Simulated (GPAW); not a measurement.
## A Au chain with one Na atom in line: relaxation, then transmission at several levels

Aim: the conductance of a Au chain with one Na atom in line after relaxation, and whether geometry, basis or functional moves it most.

Main program and level: GPAW 26.7.0; GPAW LCAO, PAW setups; relaxation of the junction within the symmetry of its start, lead ends held, in the first sound run; inputs show where later runs differ.

## 1. The starting structure

The cell holds 13 atoms: 12 Au and 1 Na. Cell: a = 9.000 Å, b = 9.000 Å, c = 34.210 Å, α = 90.0°, β = 90.0°, γ = 90.0°. Regions: left lead, 6 atoms (6 Au); channel, 1 atom (1 Na); right lead, 6 atoms (6 Au). Vacuum lies along a and b. The structure is stacked along c, and the current runs across the ab planes.

Coordinates:

```cif
data_structure
_symmetry_space_group_name_H-M 'P 1'
_symmetry_Int_Tables_number 1
_cell_length_a 9.0000
_cell_length_b 9.0000
_cell_length_c 34.2102
_cell_angle_alpha 90.000
_cell_angle_beta 90.000
_cell_angle_gamma 90.000
_cell_volume 2771.03
loop_
_atom_site_label
_atom_site_type_symbol
_atom_site_fract_x
_atom_site_fract_y
_atom_site_fract_z
_atom_site_occupancy
Au1 Au 0.50000 0.50000 0.03800 1
Au2 Au 0.50000 0.50000 0.11400 1
Au3 Au 0.50000 0.50000 0.19000 1
Au4 Au 0.50000 0.50000 0.26600 1
Au5 Au 0.50000 0.50000 0.34200 1
Au6 Au 0.50000 0.50000 0.41800 1
Na7 Na 0.50000 0.50000 0.50000 1
Au8 Au 0.50000 0.50000 0.58200 1
Au9 Au 0.50000 0.50000 0.65800 1
Au10 Au 0.50000 0.50000 0.73400 1
Au11 Au 0.50000 0.50000 0.81000 1
Au12 Au 0.50000 0.50000 0.88600 1
Au13 Au 0.50000 0.50000 0.96200 1
```

## 2. Relaxing the atoms

Transmission follows bond lengths closely, so the atoms between the held lead ends are relaxed first, within whatever symmetry the start has.

Contents of run.py:

```python
import json
from ase import Atoms
from ase.constraints import FixAtoms
from ase.optimize import BFGS
from gpaw import GPAW, FermiDirac

device = Atoms(
    ['Au', 'Au', 'Au', 'Au', 'Au', 'Au', 'Na', 'Au', 'Au', 'Au', 'Au', 'Au', 'Au'],
    positions=[
        [4.50000, 4.50000, 1.30000],
        [4.50000, 4.50000, 3.90000],
        [4.50000, 4.50000, 6.50000],
        [4.50000, 4.50000, 9.10000],
        [4.50000, 4.50000, 11.70000],
        [4.50000, 4.50000, 14.30000],
        [4.50000, 4.50000, 17.10510],
        [4.50000, 4.50000, 19.91020],
        [4.50000, 4.50000, 22.51020],
        [4.50000, 4.50000, 25.11020],
        [4.50000, 4.50000, 27.71020],
        [4.50000, 4.50000, 30.31020],
        [4.50000, 4.50000, 32.91020]],
    cell=[[9.0, 0.0, 0.0], [0.0, 9.0, 0.0], [0.0, 0.0, 34.2102]],
    pbc=True)

device.set_constraint(FixAtoms([0, 1, 2, 3, 4, 8, 9, 10, 11, 12]))
device.calc = GPAW(mode='lcao', basis='dzp', xc='PBE', h=0.18,
                   kpts={'size': (1, 1, 3), 'gamma': True},
                   symmetry={'tolerance': 1e-3, 'extra_ids': [1, 1, 1, 1, 1, 0, 0, 0, 1, 1, 1, 1, 1]},
                   occupations=FermiDirac(0.1), maxiter=250,
                   mixer=dict(beta=0.1, nmaxold=8, weight=100.0),
                   convergence=dict(density=0.0001), txt='relax.txt')
path = []
opt = BFGS(device, maxstep=0.15)
opt.attach(lambda: path.append((device.get_potential_energy(), device.positions.tolist(), device.get_forces().tolist())))
relaxed = bool(opt.run(fmax=0.05, steps=50))
json.dump(dict(relaxed=relaxed, path=path, positions=device.positions.tolist(), moments=device.get_magnetic_moments().tolist(),
               forces=device.get_forces(apply_constraint=False).tolist()), open('result.json', 'w'))
```

Run with:

```bash
$ OMP_NUM_THREADS=1 OPENBLAS_NUM_THREADS=1 python run.py
```

The program printed:

```text
Step          Energy          fmax
BFGS:    0      -15.005719        0.404391
BFGS:    1      -15.010049        0.346213
BFGS:    2      -15.022416        0.011301
```

It took 74 s on 1 thread of Arm Neoverse V2, shared host; peak memory 1.5 GiB.

The steps of the relaxation:

| step | energy less that of the first step (eV) | largest force (eV/Å) |
| --- | --- | --- |
| 1 | 0.0000 | 0.4044 |
| 2 | -0.0045 | 0.3462 |
| 3 | -0.0176 | 0.0113 |

The atoms that moved most (Å):

| atom | dx | dy | dz | length |
| --- | --- | --- | --- | --- |
| Au8 | 0.000 | 0.000 | -0.040 | 0.040 |
| Au6 | 0.000 | 0.000 | 0.040 | 0.040 |

The relaxed structure:

```cif
data_structure
_symmetry_space_group_name_H-M 'P 1'
_symmetry_Int_Tables_number 1
_cell_length_a 9.0000
_cell_length_b 9.0000
_cell_length_c 34.2102
_cell_angle_alpha 90.000
_cell_angle_beta 90.000
_cell_angle_gamma 90.000
_cell_volume 2771.03
loop_
_atom_site_label
_atom_site_type_symbol
_atom_site_fract_x
_atom_site_fract_y
_atom_site_fract_z
_atom_site_occupancy
Au1 Au 0.50000 0.50000 0.03800 1
Au2 Au 0.50000 0.50000 0.11400 1
Au3 Au 0.50000 0.50000 0.19000 1
Au4 Au 0.50000 0.50000 0.26600 1
Au5 Au 0.50000 0.50000 0.34200 1
Au6 Au 0.50000 0.50000 0.41918 1
Na7 Na 0.50000 0.50000 0.50000 1
Au8 Au 0.50000 0.50000 0.58082 1
Au9 Au 0.50000 0.50000 0.65800 1
Au10 Au 0.50000 0.50000 0.73400 1
Au11 Au 0.50000 0.50000 0.81000 1
Au12 Au 0.50000 0.50000 0.88600 1
Au13 Au 0.50000 0.50000 0.96200 1
```

The relaxation lowered the energy of the cell by 0.0176 eV (energies extrapolated to zero smearing; the optimiser's log prints free energies). The largest force left on a free atom is 0.011 eV/Å.

## 3. Double-zeta polarised basis

Localised orbitals split the wire into layers that couple to their neighbours alone, which is what the Green's function method needs; double zeta with polarisation is the usual level for numbers.

This step: GPAW LCAO, PAW setups; Landauer transmission from Green's functions with principal layers (ASE), zero bias (GPAW 26.7.0).

Contents of run.py:

```python
import json
import numpy as np
from ase import Atoms
from ase.transport.calculators import TransportCalculator
from gpaw import GPAW, FermiDirac
from gpaw.lcao.tools import get_lcao_hamiltonian
from scipy.linalg import eigh

# The junction with lead layers at both ends, along the third cell vector
device = Atoms(
    ['Au', 'Au', 'Au', 'Au', 'Au', 'Au', 'Na', 'Au', 'Au', 'Au', 'Au', 'Au', 'Au'],
    positions=[
        [4.50000, 4.50000, 1.30000],
        [4.50000, 4.50000, 3.90000],
        [4.50000, 4.50000, 6.50000],
        [4.50000, 4.50000, 9.10000],
        [4.50000, 4.50000, 11.70000],
        [4.50000, 4.50000, 14.34016],
        [4.50000, 4.50000, 17.10510],
        [4.50000, 4.50000, 19.87004],
        [4.50000, 4.50000, 22.51020],
        [4.50000, 4.50000, 25.11020],
        [4.50000, 4.50000, 27.71020],
        [4.50000, 4.50000, 30.31020],
        [4.50000, 4.50000, 32.91020]],
    cell=[[9.0, 0.0, 0.0], [0.0, 9.0, 0.0], [0.0, 0.0, 34.2102]],
    pbc=True)

# One principal layer of the lead: the first 3 atoms of the device
lead = Atoms(
    ['Au', 'Au', 'Au'],
    positions=[
        [4.50000, 4.50000, 1.30000],
        [4.50000, 4.50000, 3.90000],
        [4.50000, 4.50000, 6.50000]],
    cell=[[9.0, 0.0, 0.0], [0.0, 9.0, 0.0], [0.0, 0.0, 7.8]],
    pbc=True)

settings = dict(mode='lcao', basis='dzp', xc='PBE', h=0.2,
                occupations=FermiDirac(0.1), maxiter=250,
                mixer=dict(beta=0.1, nmaxold=8, weight=100.0),
                convergence=dict(density=0.0001))
energies = np.arange(-2, 2 + 1e-9, 0.025)
eta = 0.0001
n1, n2 = 1, 1
# k and -k transmit alike, so half of the mesh across the current serves
mesh = [(i, j) for i in range(n1) for j in range(n2) if (i, j) <= (-i % n1, -j % n2)]
weights = np.array([1 if (i, j) == (-i % n1, -j % n2) else 2 for i, j in mesh]) / (n1 * n2)

# [... helper functions left out ...]
fermi_lead = ground_state(lead, (1, 1, 15), 'lead.txt')
fermi_device = ground_state(device, (1, 1, 3), 'device.txt')
# [... loop over the mesh left out, but for ...]
        # Shift the lead onto the potential of the device's first layer
        shift = ((H[:, 0, 0] - H0[:, 0, 0]) / S0[0, 0]).real.mean()
# [...]
kT = 8.617333e-5 * 300
bias = [0.1, 0.2, 0.5, 1.0, 1.5, 2.0]
# [... integrals and printing left out ...]
```

The program printed:

```text
basis functions: device 197, principal layer 45
Fermi level: lead -4.6464 eV, device -4.4450 eV; lead shifted by -0.0159 eV
largest coupling past the next layer 2.46e-07 eV, largest misfit of the first layer 0.055 eV
  E-E_F (eV)   T (one spin)  [channel counts left out]
    -2.000    2.6654e-02
    -1.975    2.7051e-02
    -1.950    2.7461e-02
    -1.925    2.7894e-02
    -1.900    2.8360e-02
    -1.875    2.8863e-02
    -1.850    2.9410e-02
    -1.825    3.0005e-02
    -1.800    3.0652e-02
    -1.775    3.1355e-02
    -1.750    3.2119e-02
    -1.725    3.2948e-02
    -1.700    3.3849e-02
    -1.675    3.4827e-02
    -1.650    3.5889e-02
    -1.625    3.7043e-02
[...]
1.825    3.3167e-01
     1.850    3.3559e-01
     1.875    3.3954e-01
     1.900    3.4351e-01
     1.925    3.4750e-01
     1.950    3.5151e-01
     1.975    3.5554e-01
     2.000    3.5958e-01
conductance at 300 K: 0.23013 G0 a cell; thermopower 4.739 uV/K
current from the zero-bias T(E) at 0.1 V: 1.7849 uA
current from the zero-bias T(E) at 0.2 V: 3.5839 uA
current from the zero-bias T(E) at 0.5 V: 9.1669 uA
current from the zero-bias T(E) at 1.0 V: 17.432 uA
current from the zero-bias T(E) at 1.5 V: 23.348 uA
current from the zero-bias T(E) at 2.0 V: 29.821 uA
```

The job ended after 40 s (1 thread; peak memory 1.1 GiB).

This step gave:

```yaml
conductance: 0.2301 G₀
largest_coupling_past_the_next_principal_layer: 2.46e-7 eV
largest_misfit_of_the_first_principal_layer: 0.05506 eV
shift_that_aligns_the_lead: -0.01595 eV
basis_functions_of_the_junction: 197
basis_functions_of_a_principal_layer: 45
transmission_at_the_fermi_level_one_spin: 0.2296
```

One spin. Table of transmission, zone mean by energy, zero at the Fermi level:

| energy (eV) | transmission, zone mean |
| --- | --- |
| -2.000 | 0.0267 |
| -1.900 | 0.0284 |
| -1.800 | 0.0307 |
| -1.700 | 0.0338 |
| -1.600 | 0.0383 |
| -1.500 | 0.0443 |
| -1.400 | 0.0515 |
| -1.300 | 0.0570 |
| -1.200 | 0.0572 |
| -1.100 | 0.121 |
| -1.000 | 0.164 |
| -0.900 | 0.127 |
| -0.800 | 0.0858 |
| -0.700 | 0.0787 |
| -0.600 | 0.0988 |
| -0.500 | 0.146 |
| -0.400 | 0.214 |
| -0.300 | 0.274 |
| -0.275 | 0.289 |
| -0.200 | 0.277 |
| -0.100 | 0.245 |
| 0.000 | 0.230 |
| 0.100 | 0.217 |
| 0.200 | 0.209 |
| 0.300 | 0.204 |
| 0.400 | 0.201 |
| 0.500 | 0.201 |
| 0.600 | 0.203 |
| 0.700 | 0.206 |
| 0.800 | 0.196 |
| 0.900 | 0.220 |
| 1.000 | 0.227 |
| 1.100 | 0.236 |
| 1.200 | 0.247 |
| 1.300 | 0.258 |
| 1.400 | 0.270 |
| 1.500 | 0.284 |
| 1.600 | 0.298 |
| 1.700 | 0.312 |
| 1.800 | 0.328 |
| 1.900 | 0.344 |
| 2.000 | 0.360 |

Not self-consistent under bias; the bias window is split evenly. Table of current through one cell, from the zero-bias transmission by bias:

```
bias (V)  current through one cell, from the zero-bias transmission (μA)
   0.100                                                            1.78
   0.200                                                            3.58
   0.500                                                            9.17
   1.000                                                            17.4
   1.500                                                            23.3
   2.000                                                            29.8
```

The transmission of the three most open eigenchannels by energy, zero at the Fermi level:

| energy (eV) | channel 1 | channel 2 = channel 3 |
| --- | --- | --- |
| -2.000 | 0.0194 | 0.00362 |
| -1.900 | 0.0211 | 0.00362 |
| -1.800 | 0.0228 | 0.00391 |
| -1.700 | 0.0244 | 0.00471 |
| -1.600 | 0.0257 | 0.00628 |
| -1.500 | 0.0266 | 0.00887 |
| -1.400 | 0.0268 | 0.0123 |
| -1.300 | 0.0264 | 0.0153 |
| -1.200 | 0.0252 | 0.0160 |
| -1.100 | 0.0895 | 0.0144 |
| -1.000 | 0.137 | 0.0120 |
| -0.900 | 0.104 | 0.0102 |
| -0.800 | 0.0662 | 0.00914 |
| -0.700 | 0.0603 | 0.00887 |
| -0.600 | 0.0801 | 0.00917 |
| -0.500 | 0.126 | 0.00970 |
| -0.400 | 0.193 | 0.00992 |
| -0.300 | 0.253 | 0.00948 |
| -0.200 | 0.259 | 0.00910 |
| -0.100 | 0.245 | 1.0e-9 |
| 0.000 | 0.230 | 0 |
| 0.100 | 0.217 | 0 |
| 0.200 | 0.209 | 0 |
| 0.300 | 0.204 | 0 |
| 0.400 | 0.201 | 0 |
| 0.500 | 0.201 | 0 |
| 0.600 | 0.203 | 0 |
| 0.700 | 0.206 | 0 |
| 0.800 | 0.196 | 0 |
| 0.900 | 0.220 | 0 |
| 1.000 | 0.227 | 0 |
| 1.100 | 0.236 | 0 |
| 1.200 | 0.247 | 0 |
| 1.300 | 0.258 | 0 |
| 1.400 | 0.270 | 0 |
| 1.500 | 0.284 | 0 |
| 1.600 | 0.298 | 0 |
| 1.700 | 0.312 | 0 |
| 1.800 | 0.328 | 0 |
| 1.900 | 0.344 | 0 |
| 2.000 | 0.360 | 0 |

Couplings past the next layer reach 2.5e-7 eV, small enough to drop; the matrix elements of the cell's first layer differ from the bulk lead's by up to 0.055 eV. That layer keeps its own values in the calculation, and only beyond it is the lead taken as perfect. The Fermi levels of lead and junction count from different zeros of potential, one for each periodic cell; with both set to zero, the small remaining shift is what aligns them. Without spin-orbit coupling, which is large for these atoms, channel counts and T are those of the scalar-relativistic bands. By hand: G = 0.2301 × 77.48 μS = 17.8 μS, a resistance of 56.1 kΩ; at 0.1 V a linear junction would pass 1.78 μA, and the integral over the bias window gives 1.78 μA.

## 4. Single-zeta polarised basis

The second zeta is dropped, the polarisation orbitals stay.

Edit run.py of step 3 so:

```diff
@@ -38,3 +38,3 @@
 
-settings = dict(mode='lcao', basis='dzp', xc='PBE', h=0.2,
+settings = dict(mode='lcao', basis='szp(dzp)', xc='PBE', h=0.2,
                 occupations=FermiDirac(0.1), maxiter=250,
```

The program printed:

```text
basis functions: device 118, principal layer 27
Fermi level: lead -4.4852 eV, device -4.2747 eV; lead shifted by -0.0150 eV
largest coupling past the next layer 2.47e-07 eV, largest misfit of the first layer 0.054 eV
  E-E_F (eV)   T (one spin)  [channel counts left out]
    -2.000    1.3657e-02
    -1.975    1.4065e-02
    -1.950    1.4483e-02
    -1.925    1.4913e-02
    -1.900    1.5358e-02
    -1.875    1.5823e-02
    -1.850    1.6310e-02
    -1.825    1.6823e-02
    -1.800    1.7365e-02
    -1.775    1.7941e-02
    -1.750    1.8554e-02
    -1.725    1.9210e-02
    -1.700    1.9915e-02
    -1.675    2.0674e-02
    -1.650    2.1497e-02
    -1.625    2.2391e-02
[...]
1.825    3.9892e-01
     1.850    4.0552e-01
     1.875    4.1219e-01
     1.900    4.1894e-01
     1.925    4.2575e-01
     1.950    4.3264e-01
     1.975    4.3959e-01
     2.000    4.4660e-01
conductance at 300 K: 0.21653 G0 a cell; thermopower 7.129 uV/K
current from the zero-bias T(E) at 0.1 V: 1.685 uA
current from the zero-bias T(E) at 0.2 V: 3.4209 uA
current from the zero-bias T(E) at 0.5 V: 9.0641 uA
current from the zero-bias T(E) at 1.0 V: 18.532 uA
current from the zero-bias T(E) at 1.5 V: 25.515 uA
current from the zero-bias T(E) at 2.0 V: 32.246 uA
```

The job ended after 33 s (1 thread; peak memory 1.1 GiB).

This step gave:

* conductance: 0.2165 G₀
* largest coupling past the next principal layer: 2.47e-7 eV
* largest misfit of the first principal layer: 0.05401 eV
* shift that aligns the lead: -0.01503 eV
* basis functions of the junction: 118
* basis functions of a principal layer: 27
* transmission at the Fermi level (one spin): 0.2148

One spin. Table of transmission, zone mean by energy, zero at the Fermi level:

```
energy (eV)  transmission, zone mean
     -2.000                   0.0137
     -1.800                   0.0174
     -1.600                   0.0234
     -1.400                   0.0362
     -1.200                    0.103
     -1.050                    0.168
     -1.000                    0.159
     -0.800                    0.110
     -0.600                    0.161
     -0.400                    0.305
     -0.275                    0.323
     -0.200                    0.298
      0.000                    0.215
      0.200                    0.195
      0.400                    0.191
      0.600                    0.198
      0.800                    0.213
      1.000                    0.235
      1.200                    0.264
      1.400                    0.300
      1.600                    0.343
      1.800                    0.392
      2.000                    0.447
```

Not self-consistent under bias; the bias window is split evenly. Current through one cell, from the zero-bias transmission against bias:

```csv
bias (V),"current through one cell, from the zero-bias transmission (μA)"
0.100,1.69
0.200,3.42
0.500,9.06
1.000,18.5
1.500,25.5
2.000,32.2
```

Transmission of the three most open eigenchannels against energy, zero at the Fermi level:

| energy (eV) | channel 1 | channel 2 | channel 3 |
| --- | --- | --- | --- |
| -2.000 | 0.0117 | 9.7e-4 | 9.7e-4 |
| -1.900 | 0.0131 | 0.00114 | 0.00114 |
| -1.800 | 0.0146 | 0.00137 | 0.00137 |
| -1.700 | 0.0164 | 0.00178 | 0.00178 |
| -1.600 | 0.0184 | 0.00249 | 0.00249 |
| -1.500 | 0.0208 | 0.00377 | 0.00377 |
| -1.400 | 0.0242 | 0.00603 | 0.00603 |
| -1.300 | 0.0298 | 0.00963 | 0.00963 |
| -1.200 | 0.0712 | 0.0143 | 0.0143 |
| -1.100 | 0.116 | 0.0184 | 0.0184 |
| -1.000 | 0.105 | 0.0200 | 0.0200 |
| -0.900 | 0.0676 | 0.0196 | 0.0196 |
| -0.800 | 0.0539 | 0.0195 | 0.0185 |
| -0.700 | 0.0640 | 0.0188 | 0.0181 |
| -0.600 | 0.108 | 0.0190 | 0.0190 |
| -0.500 | 0.187 | 0.0209 | 0.0209 |
| -0.400 | 0.250 | 0.0230 | 0.0230 |
| -0.300 | 0.267 | 0.0235 | 0.0235 |
| -0.200 | 0.254 | 0.0221 | 0.0221 |
| -0.100 | 0.232 | 0.0143 | 0.0143 |
| 0.000 | 0.215 | 2.0e-12 | 2.0e-12 |
| 0.100 | 0.203 | 0 | 0 |
| 0.200 | 0.195 | 0 | 0 |
| 0.300 | 0.192 | 0 | 0 |
| 0.400 | 0.191 | 0 | 0 |
| 0.500 | 0.193 | 0 | 0 |
| 0.600 | 0.198 | 0 | 0 |
| 0.700 | 0.204 | 0 | 0 |
| 0.800 | 0.213 | 0 | 0 |
| 0.900 | 0.223 | 0 | 0 |
| 1.000 | 0.235 | 0 | 0 |
| 1.100 | 0.249 | 0 | 0 |
| 1.200 | 0.264 | 0 | 0 |
| 1.300 | 0.281 | 0 | 0 |
| 1.400 | 0.300 | 0 | 0 |
| 1.500 | 0.321 | 0 | 0 |
| 1.600 | 0.343 | 0 | 0 |
| 1.700 | 0.367 | 0 | 0 |
| 1.800 | 0.392 | 0 | 0 |
| 1.900 | 0.419 | 0 | 0 |
| 2.000 | 0.447 | 0 | 0 |

The conductance, 0.217 G₀, lies 5.9 % below that of the dzp run.

## 5. GPAW, sz: basis = "sz(dzp)"

One function for each valence shell of the setup, as for a first survey of a large system.

Edit run.py of step 4 so:

```diff
@@ -38,3 +38,3 @@
 
-settings = dict(mode='lcao', basis='szp(dzp)', xc='PBE', h=0.2,
+settings = dict(mode='lcao', basis='sz(dzp)', xc='PBE', h=0.2,
                 occupations=FermiDirac(0.1), maxiter=250,
```

The program printed:

```text
basis functions: device 79, principal layer 18
Fermi level: lead -4.4268 eV, device -4.2185 eV; lead shifted by -0.0193 eV
largest coupling past the next layer 2.47e-07 eV, largest misfit of the first layer 0.049 eV
  E-E_F (eV)   T (one spin)  channels
    -2.000    2.4819e-02    3.0000
    -1.975    2.5662e-02    3.0000
    -1.950    2.6541e-02    3.0000
[...]
1.975    5.2464e-01    1.0000
     2.000    5.3179e-01    1.0000
conductance at 300 K: 0.24657 G0 a cell; thermopower 4.74 uV/K
current from the zero-bias T(E) at 0.1 V: 1.9161 uA
current from the zero-bias T(E) at 0.2 V: 3.8766 uA
current from the zero-bias T(E) at 0.5 V: 10.281 uA
current from the zero-bias T(E) at 1.0 V: 21.395 uA
current from the zero-bias T(E) at 1.5 V: 29.643 uA
current from the zero-bias T(E) at 2.0 V: 37.271 uA
```

Run time: 29 s. Hardware: 1 thread; peak memory 1 GiB.

Numbers from this step:

```yaml
conductance: 0.2466 G₀
largest_misfit_of_the_first_principal_layer: 0.04881 eV
shift_that_aligns_the_lead: -0.01926 eV
basis_functions_of_the_junction: 79
basis_functions_of_a_principal_layer: 18
transmission_at_the_fermi_level_one_spin: 0.2452
open_channels_of_the_lead_at_the_fermi_level_one_spin: 1
```

The conductance, 0.247 G₀, lies 7.1 % above that of the dzp run.

[end of part 1 of 2]

[Logs are printed without paths, hosts, clocks, repeated set-up lines and the standing remarks that a program may print on its own settings, such as how far it seeks lower states.]

[Hosts, paths, dates, database ids (printed as entryN), source tags and the programs' standing remarks are cut or masked in the printed files.]
